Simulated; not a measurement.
Records of electronic-structure calculations.

(CdO)1(HfN)2 [001] superlattice, started as rocksalt type: phonons and vibrational spectra. Symmetry: I4/mmm, No. 139, tetragonal system. The conventional cell has a = 3.170 Å, b = 3.170 Å, c = 13.957 Å, α = 90.00°, β = 90.00°, γ = 90.00°. Nearest to Cd lie 4 O at 2.24 Å and 2 N at 2.35 Å. Nearest to Hf lie 5 N at 2.22 to 2.24 Å and 1 O at 2.41 Å. N has 5 Hf at 2.22 to 2.24 Å and 1 Cd at 2.35 Å nearest. O has 4 Cd at 2.24 Å and 2 Hf at 2.41 Å nearest. Farther neighbours and most contacts between anions are not listed. The calculation used DFT LDA, scalar-relativistic, plane waves, PAW, with cutoff 420 eV, 12×12×12 k-mesh, Methfessel-Paxton occupations, smearing width 0.2 eV in one of its runs. The space group after relaxation (within 0.01 Å) is I4/mmm and the volume per atom is 11.7 Å³. The electronic character is no gap on this mesh and the highest optical mode at the zone centre (no LO-TO term) is 530 cm⁻¹. The lowest optical zone-centre mode is 82.5 cm⁻¹. The imaginary modes at Γ (the only wavevector solved) are none. It took 4 runs, 7.2 min in all on 8 threads of Arm Neoverse V2, shared host (the runs of this entry). The structure is stable against zone-centre distortions, since no mode there is imaginary; other wavevectors were not solved, so zone-boundary instabilities are untested. The optical modes at Γ span 82 to 530 cm⁻¹. The structure was built from a prototype and need not be the compound's stable phase. The program's warnings: symmetry narrowed by fft grid. With no gap, or one that is small against the smearing, the frequencies hang on the k mesh and the smearing, most of all near Kohn anomalies. Spin-orbit coupling is left out, which can matter for the heavy elements here. The starting cell was built on a prototype and not taken from a measurement, so the phase need not exist. These are harmonic frequencies at zero temperature: anharmonic shifts, linewidths and thermal expansion are left out.

[Hosts, paths, dates, database ids (printed as entryN), source tags and the programs' standing remarks are cut or masked in the printed files.]
